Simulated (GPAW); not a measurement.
**SnS (puckered monolayer (GeS type)): sheet polarisability**

Aim: the sheet polarisability of SnS (puckered monolayer (GeS type)), with and without local fields.

Program: GPAW 26.7.0. Level of theory: LDA and many-body steps on it, plane waves. Results are calculated unless marked as measured.

## (1) Starting point

The cell holds 4 atoms: 2 Sn and 2 S. Cell: a = 4.024 Å, b = 3.978 Å, c = 13.400 Å, α = 90.0°, β = 90.0°, γ = 90.0°. Vacuum lies along c.

Coordinates:

```xyz
4
Lattice="4.0237 0.0000 0.0000 0.0000 3.9775 0.0000 0.0000 0.0000 13.4000" Properties=species:S:1:pos:R:3
Sn    0.2757    0.0000    8.1564
S     2.1384    1.9888    7.7783
Sn    2.2876    1.9888    5.2436
S     0.1266    0.0000    5.6217
```

The structure was relaxed with LDA. The runs that relaxed it are not among those shown.

## (2) Empty states on the mesh, 12×12×1 mesh, 285 bands

This step: GPAW 26.7.0; DFT, LDA, plane waves, PAW.

The sums over transitions need many empty states on a uniform mesh; this step solves for them.

File run.py:

```python
import json
import numpy as np
from gpaw.mpi import world
from gpaw import GPAW

calc = GPAW('gs.gpw').fixed_density(kpts={'size': (12, 12, 1), 'gamma': True},
    nbands=332,
    convergence={'bands': 285},
    txt='nscf.txt')
calc.write('full.gpw', mode='all')
res = {}
kpts = calc.get_ibz_k_points()
res['kpts'] = kpts
res['eigenvalues'] = [calc.get_eigenvalues(kpt=k) for k in range(len(kpts))]
res['n_electrons'] = calc.get_number_of_electrons()

if world.rank == 0:
    with open('result.json', 'w') as f:
        json.dump(res, f, default=lambda x: x.tolist())
```

Run with:

```sh
$ mpirun -n 4 gpaw python run.py
```

Numbers of over 12 decimals in the logs are rounded to 6 here.

Log:

```text
Diagonalizing LCAO Hamiltonian
Converting LCAO to pw mode
convergence criteria:
- Maximum integral of absolute [eigenst]ate change: 4e-08 eV^2 / valence electron
maximum number of iterations: 100

SCF iterations
|iter     |     time |      energy | eigst |  dens |
|iter:   1|  |             | +4.31 |       |
|iter:   2|  |             | +3.13 |       |
|iter:   3|  |             | +2.00 |       |
[...]
|iter:  15|  |             | -6.63 |       |
|iter:  16|  |             | -7.09 |       |
|iter:  17|  |             | -7.42c|       |
SCF steps: 17
  __  _  _
 | _ |_)|_||  |
 |__||  | ||/\| - 26.7.0

Input parameters:
  mode=PW(ecut=450.000000),
  convergence={'bands': 285},
  gpts=array([20, 20, 70]),
  kpts=MonkhorstPack(size=(12, 12, 1), gamma=True),
  maxiter=100,
  nbands=332,
  occupations=Occupations(name='fermi-dirac', width=0.001, fixmagmom=False),
  parallel={},
  xc=XC(name='LDA')
# Writing to full.gpw (mode='all')
  [... matrices ...]

timing:  # [seconds]
  Total: 0.444  # ━━━━━━━━━━━━━━━━━━━━━━━━━━━━━━━━━━━━━━━━━━━━━━━━━━━━━━━━━━━
```

Run time: 16 min. Hardware: 4 MPI ranks of Arm Neoverse V1, shared host; peak memory 2.3 GiB; 63 min of CPU time.

This step gave:

```yaml
gap: 1.228 eV
k_of_the_valence_top: 0, 0, 0
k_of_the_conduction_bottom: 0, 0, 0
least_direct_gap: 1.228 eV
k_points_computed: 49
lowest_point_of_the_top_converged_band_above_the_valence_top: 63.5607 eV
```

On this mesh the gap is 1.228 eV.

## (3) RPA response

The response function is computed on a frequency grid, with local fields up to the given cutoff.

This step: linear response, RPA, on LDA, plane waves, PAW.

File run.py:

```python
import json
import numpy as np
from gpaw.mpi import world
from gpaw.response.df import DielectricFunction

df = DielectricFunction('full.gpw',
    ecut=50,
    nbands=285,
    eta=0.2,
    frequencies={'type': 'nonlinear', 'domega0': 0.05, 'omega2': 10.0},
    intraband=False,
    truncation='2D',
    txt='df.txt')
res = {'optical': {}, 'eels': []}
for d in 'x':
    y0, y = df.get_polarizability(direction=d, xc='RPA', filename=None)
    res['optical'][d] = [y0.real, y0.imag, y.real, y.imag]
res['w'] = df.get_frequencies()
for q_c in [[0.0833333333, 0, 0], [0.25, 0, 0], [0.5, 0, 0], [0.75, 0, 0], [1.25, 0, 0]]:
    res['eels'].append(df.get_eels_spectrum(q_c=q_c, xc='RPA', filename=None))

if world.rank == 0:
    with open('result.json', 'w') as f:
        json.dump(res, f, default=lambda x: x.tolist())
```

Run with:

```sh
$ mpirun -n 4 gpaw python run.py
```

Log:

```text
Using integrator: PointIntegrator
NonLinearFrequencyDescriptor(from 0.000 to 87.042 eV, 379 points)
Nonperiodic BCs:  [False False  True]
Using integrator: PointIntegrator
NonLinearFrequencyDescriptor(from 0.000 to 87.042 eV, 379 points)
Nonperiodic BCs:  [False False  True]

Calculating chi0 body with:
    Ground state adapter containing:
    Number of spins: 1
    Number of kpoints: 144
    Number of irreducible kpoints: 49
    Number of completely occupied states: 20
    Number of partially occupied states: 20
    Occupied states memory: 8.544921875 M / cpu

    Linear response parametrization:
    q_c: [0.0, 0.0, 0.0]
    Number of frequency points: 379
    Planewave cutoff: 50.0
    Number of bands: 285
    Number of planewaves: 171
    Broadening (eta): 0.2
    comm.size: 4
    kncomm.size: 4
    blockcomm.size: 1

    Memory estimate of potentially large arrays:
        chi0_wGG: 169.103073 M / cpu
Integrating chi0 body.

Symmetries of q_c:
    Direct symmetries (Uq -> q): 2
    Indirect symmetries (TUq -> q): 2
In total 4 allowed symmetries.

  [... matrices ...]
49 groups of equivalent kpoints. 65.972222% reduction.

Integral kind: spectral function

Calculating chi0 optical extensions with:
    Ground state adapter containing:
    Number of spins: 1
    Number of kpoints: 144
    Number of irreducible kpoints: 49
    Number of completely occupied states: 20
    Number of partially occupied states: 20
    Occupied states memory: 8.544921875 M / cpu

    Linear response parametrization:
    Number of frequency points: 379
    Planewave cutoff: 50.0
    Number of bands: 285
    Number of planewaves: 171
    Broadening (eta): 0.2
Integrating chi0 head and wings.

Symmetries of q_c:
    Direct symmetries (Uq -> q): 2
    Indirect symmetries (TUq -> q): 2
In total 4 allowed symmetries.

  [... matrices ...]
49 groups of equivalent kpoints. 65.972222% reduction.

Integral kind: spectral function wings

Calculating chi0 body with:
    Ground state adapter containing:
    Number of spins: 1
    Number of kpoints: 144
    Number of irreducible kpoints: 49
    Number of completely occupied states: 20
    Number of partially occupied states: 20
    Occupied states memory: 8.544921875 M / cpu

    Linear response parametrization:
    q_c: [0.0833333333, 0.0, 0.0]
    Number of frequency points: 379
    Planewave cutoff: 50.0
    Number of bands: 285
    Number of planewaves: 175
    Broadening (eta): 0.2
    comm.size: 4
    kncomm.size: 4
    blockcomm.size: 1

    Memory estimate of potentially large arrays:
        chi0_wGG: 177.106857 M / cpu
Integrating chi0 body.

Symmetries of q_c:
    Direct symmetries (Uq -> q): 2
    Indirect symmetries (TUq -> q): 0
In total 2 allowed symmetries.

  [... matrices ...]
84 groups of equivalent kpoints. 41.666667% reduction.

Integral kind: spectral function

[... 4 further calls ...]
```

Run time: 4.5 min. Hardware: 4 MPI ranks; peak memory 3.3 GiB; 18 min of CPU time.

Numbers from this step:

| Property | Result |
| --- | --- |
| static polarisability of the sheet (Å) | 7.827 |
| the same without local fields | 8.556 |

The static value is 7.83.

The Im polarisability of the sheet has structure finer than the step of the table below, so its rows give means over 2 eV, whole bins alone (the curve runs from 0 to 39.8 eV). Peaks (eV: height): xx, no local fields 2.2: 16.3; xx, local fields 2.2: 14.8.

RPA, broadening 0.2 eV. Table of Im polarisability of the sheet by photon energy; means over each step:

| photon energy (eV) | xx, no local fields (Å) | xx, local fields (Å) |
| --- | --- | --- |
| 2 | 8.22 | 7.52 |
| 4 | 6.34 | 5.91 |
| 6 | 2.85 | 2.41 |
| 8 | 1.58 | 1.39 |
| 10 | 0.913 | 0.805 |
| 12 | 0.490 | 0.513 |
| 14 | 0.271 | 0.285 |
| 16 | 0.166 | 0.180 |
| 18 | 0.117 | 0.156 |
| 20 | 0.0644 | 0.118 |
| 22 | 0.0814 | 0.127 |
| 24 | 0.136 | 0.145 |
| 26 | 0.0944 | 0.119 |
| 28 | 0.0531 | 0.0798 |
| 30 | 0.0414 | 0.0610 |
| 32 | 0.0452 | 0.0507 |
| 34 | 0.0384 | 0.0398 |
| 36 | 0.0328 | 0.0322 |
| 38 | 0.0349 | 0.0312 |

## (4) RPA response, local-field cutoff (12×12×1 mesh, 285 bands, screening to 15 eV, broadening 0.2 eV)

Changes to run.py since step 3:

```diff
@@ -6,3 +6,3 @@
 df = DielectricFunction('full.gpw',
-    ecut=50,
+    ecut=15,
     nbands=285,
@@ -18,3 +18,3 @@
 res['w'] = df.get_frequencies()
-for q_c in [[0.0833333333, 0, 0], [0.25, 0, 0], [0.5, 0, 0], [0.75, 0, 0], [1.25, 0, 0]]:
+for q_c in [[0.5, 0, 0]]:
     res['eels'].append(df.get_eels_spectrum(q_c=q_c, xc='RPA', filename=None))
```

Run with:

```sh
$ mpirun -n 4 gpaw python run.py
```

Log:

```text
Using integrator: PointIntegrator
NonLinearFrequencyDescriptor(from 0.000 to 87.042 eV, 379 points)
Nonperiodic BCs:  [False False  True]
Using integrator: PointIntegrator
NonLinearFrequencyDescriptor(from 0.000 to 87.042 eV, 379 points)
Nonperiodic BCs:  [False False  True]

Calculating chi0 body with:
    Ground state adapter containing:
    Number of spins: 1
    Number of kpoints: 144
    Number of irreducible kpoints: 49
    Number of completely occupied states: 20
    Number of partially occupied states: 20
    Occupied states memory: 8.544921875 M / cpu

    Linear response parametrization:
    q_c: [0.0, 0.0, 0.0]
    Number of frequency points: 379
    Planewave cutoff: 15.0
    Number of bands: 285
    Number of planewaves: 29
    Broadening (eta): 0.2
    comm.size: 4
    kncomm.size: 4
    blockcomm.size: 1

    Memory estimate of potentially large arrays:
        chi0_wGG: 4.863571 M / cpu
Integrating chi0 body.

Symmetries of q_c:
    Direct symmetries (Uq -> q): 2
    Indirect symmetries (TUq -> q): 2
In total 4 allowed symmetries.

  [... matrices ...]
49 groups of equivalent kpoints. 65.972222% reduction.

Integral kind: spectral function

Calculating chi0 optical extensions with:
    Ground state adapter containing:
    Number of spins: 1
    Number of kpoints: 144
    Number of irreducible kpoints: 49
    Number of completely occupied states: 20
    Number of partially occupied states: 20
    Occupied states memory: 8.544921875 M / cpu

    Linear response parametrization:
    Number of frequency points: 379
    Planewave cutoff: 15.0
    Number of bands: 285
    Number of planewaves: 29
    Broadening (eta): 0.2
Integrating chi0 head and wings.

Symmetries of q_c:
    Direct symmetries (Uq -> q): 2
    Indirect symmetries (TUq -> q): 2
In total 4 allowed symmetries.

  [... matrices ...]
49 groups of equivalent kpoints. 65.972222% reduction.

Integral kind: spectral function wings

Calculating chi0 body with:
    Ground state adapter containing:
    Number of spins: 1
    Number of kpoints: 144
    Number of irreducible kpoints: 49
    Number of completely occupied states: 20
    Number of partially occupied states: 20
    Occupied states memory: 8.544921875 M / cpu

    Linear response parametrization:
    q_c: [0.5, 0.0, 0.0]
    Number of frequency points: 379
    Planewave cutoff: 15.0
    Number of bands: 285
    Number of planewaves: 26
    Broadening (eta): 0.2
    comm.size: 4
    kncomm.size: 4
    blockcomm.size: 1

    Memory estimate of potentially large arrays:
        chi0_wGG: 3.909363 M / cpu
Integrating chi0 body.

Symmetries of q_c:
    Direct symmetries (Uq -> q): 2
    Indirect symmetries (TUq -> q): 2
In total 4 allowed symmetries.

  [... matrices ...]
49 groups of equivalent kpoints. 65.972222% reduction.

Integral kind: spectral function
```

Elapsed: 78 s, on 4 MPI ranks; peak memory 1.9 GiB; 5.2 min of CPU time.

Numbers from this step:

```yaml
static_polarisability_of_the_sheet_a: 8.466
the_same_without_local_fields: 8.556
```

The static value is 8.47.

## (5) RPA response, fewer bands (12×12×1 mesh, 22 bands, screening to 50 eV, broadening 0.2 eV)

Changes to run.py since step 4:

```diff
@@ -6,4 +6,4 @@
 df = DielectricFunction('full.gpw',
-    ecut=15,
-    nbands=285,
+    ecut=50,
+    nbands=22,
     eta=0.2,
@@ -18,3 +18,3 @@
 res['w'] = df.get_frequencies()
-for q_c in [[0.5, 0, 0]]:
+for q_c in []:
     res['eels'].append(df.get_eels_spectrum(q_c=q_c, xc='RPA', filename=None))
```

Run with:

```sh
$ mpirun -n 4 gpaw python run.py
```

Log:

```text
Using integrator: PointIntegrator
NonLinearFrequencyDescriptor(from 0.000 to 24.869 eV, 246 points)
Nonperiodic BCs:  [False False  True]
Using integrator: PointIntegrator
NonLinearFrequencyDescriptor(from 0.000 to 24.869 eV, 246 points)
Nonperiodic BCs:  [False False  True]

Calculating chi0 body with:
    Ground state adapter containing:
    Number of spins: 1
    Number of kpoints: 144
    Number of irreducible kpoints: 49
    Number of completely occupied states: 20
    Number of partially occupied states: 20
    Occupied states memory: 8.544921875 M / cpu

    Linear response parametrization:
    q_c: [0.0, 0.0, 0.0]
    Number of frequency points: 246
    Planewave cutoff: 50.0
    Number of bands: 22
    Number of planewaves: 171
    Broadening (eta): 0.2
    comm.size: 4
    kncomm.size: 4
    blockcomm.size: 1

    Memory estimate of potentially large arrays:
        chi0_wGG: 109.760834 M / cpu
Integrating chi0 body.

Symmetries of q_c:
    Direct symmetries (Uq -> q): 2
    Indirect symmetries (TUq -> q): 2
In total 4 allowed symmetries.

  [... matrices ...]
49 groups of equivalent kpoints. 65.972222% reduction.

Integral kind: spectral function

Calculating chi0 optical extensions with:
    Ground state adapter containing:
    Number of spins: 1
    Number of kpoints: 144
    Number of irreducible kpoints: 49
    Number of completely occupied states: 20
    Number of partially occupied states: 20
    Occupied states memory: 8.544921875 M / cpu

    Linear response parametrization:
    Number of frequency points: 246
    Planewave cutoff: 50.0
    Number of bands: 22
    Number of planewaves: 171
    Broadening (eta): 0.2
Integrating chi0 head and wings.

Symmetries of q_c:
    Direct symmetries (Uq -> q): 2
    Indirect symmetries (TUq -> q): 2
In total 4 allowed symmetries.

  [... matrices ...]
49 groups of equivalent kpoints. 65.972222% reduction.

Integral kind: spectral function wings
```

Wall time 9.2 s (4 MPI ranks); peak memory 2.1 GiB; 37 s of CPU time.

This step gave:

```yaml
static_polarisability_of_the_sheet_a: 6.285
the_same_without_local_fields: 6.565
```

## (6) RPA response, scissors (12×12×1 mesh, 285 bands, screening to 50 eV, broadening 0.2 eV)

Changes to run.py since step 5:

```diff
@@ -7,3 +7,3 @@
     ecut=50,
-    nbands=22,
+    nbands=285,
     eta=0.2,
@@ -12,2 +12,3 @@
     truncation='2D',
+    eshift=0.5,
     txt='df.txt')
```

Run with:

```sh
$ mpirun -n 4 gpaw python run.py
```

Log:

```text
Using integrator: PointIntegrator
NonLinearFrequencyDescriptor(from 0.000 to 87.042 eV, 379 points)
Nonperiodic BCs:  [False False  True]
Using integrator: PointIntegrator
NonLinearFrequencyDescriptor(from 0.000 to 87.042 eV, 379 points)
Nonperiodic BCs:  [False False  True]

Calculating chi0 body with:
    Ground state adapter containing:
    Number of spins: 1
    Number of kpoints: 144
    Number of irreducible kpoints: 49
    Number of completely occupied states: 20
    Number of partially occupied states: 20
    Occupied states memory: 8.544921875 M / cpu

[...]
Number of spins: 1
    Number of kpoints: 144
    Number of irreducible kpoints: 49
    Number of completely occupied states: 20
    Number of partially occupied states: 20
    Occupied states memory: 8.544921875 M / cpu

    Linear response parametrization:
    Number of frequency points: 379
    Planewave cutoff: 50.0
    Number of bands: 285
    Number of planewaves: 171
    Broadening (eta): 0.2
Integrating chi0 head and wings.

Symmetries of q_c:
    Direct symmetries (Uq -> q): 2
    Indirect symmetries (TUq -> q): 2
In total 4 allowed symmetries.

  [... matrices ...]
49 groups of equivalent kpoints. 65.972222% reduction.

Integral kind: spectral function wings
```

Wall time 73 s (4 MPI ranks); peak memory 3.1 GiB.

Numbers from this step:

```yaml
static_polarisability_of_the_sheet_a: 6.669
the_same_without_local_fields: 7.259
```

The static value is 6.67.

## (7) RPA response, unknown integration mode (12×12×1 mesh, 285 bands, screening to 30 eV, broadening 0.2 eV)

Changes to run.py since step 6:

```diff
@@ -6,3 +6,3 @@
 df = DielectricFunction('full.gpw',
-    ecut=50,
+    ecut=30,
     nbands=285,
@@ -12,3 +12,3 @@
     truncation='2D',
-    eshift=0.5,
+    integrationmode='gaussian',
     txt='df.txt')
```

Run with:

```sh
$ mpirun -n 4 gpaw python run.py
```

Log:

```text

--- the script ended with ---
ValueError: Integration mode "gaussian" not implemented.
```

Elapsed: 12 s, on 4 MPI ranks; peak memory 0.72 GiB.

The run stopped with an error after 12 s.

The program's words: ValueError: Integration mode "gaussian" not implemented.

The fault put into this input: unknown integration mode.

## (8) The runs together

Times are wall times on 4 MPI ranks of Arm Neoverse V1, shared host, good to a factor of about two.

The polarisability of a sheet is α = (ε − 1) L / 4π, with L the height of the cell, and does not depend on L.

| run | static polarisability (Å) | without local fields | time |
| --- | --- | --- | --- |
| RPA response | 7.83 | 8.56 | 4.5 min |
| RPA response, local-field cutoff (12×12×1 mesh, 285 bands, screening to 15 eV, broadening 0.2 eV) | 8.47 | 8.56 | 78 s |
| RPA response, fewer bands (12×12×1 mesh, 22 bands, screening to 50 eV, broadening 0.2 eV) | 6.28 | 6.56 | 9.2 s |
| RPA response, scissors (12×12×1 mesh, 285 bands, screening to 50 eV, broadening 0.2 eV) | 6.67 | 7.26 | 73 s |

## (9) What came out

| Property | Result |
| --- | --- |
| RPA response | static polarisability (Å) 7.83 |
| RPA response, local-field cutoff (12×12×1 mesh, 285 bands, screening to 15 eV, broadening 0.2 eV) | static polarisability (Å) 8.47 |
| RPA response, fewer bands (12×12×1 mesh, 22 bands, screening to 50 eV, broadening 0.2 eV) | static polarisability (Å) 6.28 |
| RPA response, scissors (12×12×1 mesh, 285 bands, screening to 50 eV, broadening 0.2 eV) | static polarisability (Å) 6.67 |

In words: In the optical limit the electronic static polarisability (Å) is 7.83, against 8.56 without local fields. RPA response, local-field cutoff (12×12×1 mesh, 285 bands, screening to 15 eV, broadening 0.2 eV): static polarisability (Å) = 8.47. RPA response, fewer bands (12×12×1 mesh, 22 bands, screening to 50 eV, broadening 0.2 eV): static polarisability (Å) = 6.28. RPA response, scissors (12×12×1 mesh, 285 bands, screening to 50 eV, broadening 0.2 eV): static polarisability (Å) = 6.67. ε(0) converges slowly with a Γ-centred mesh, and this one is not shown settled. Unless a shift is named, the levels are those of the density functional, and only a kernel with a long-range part can bind an exciton.

[Paths, hosts, dates, memory and timing lines, banners, echoed tables and standing remarks are left out of the program output.]

[Logs are printed without paths, hosts, clocks, repeated set-up lines and the standing remarks that a program may print on its own settings, such as how far it seeks lower states.]

[Runs of the session that timed out or met a known fault of the program may be left out.]

[Hosts, paths, dates, database ids (printed as entryN), source tags and the programs' standing remarks are cut or masked in the printed files.]
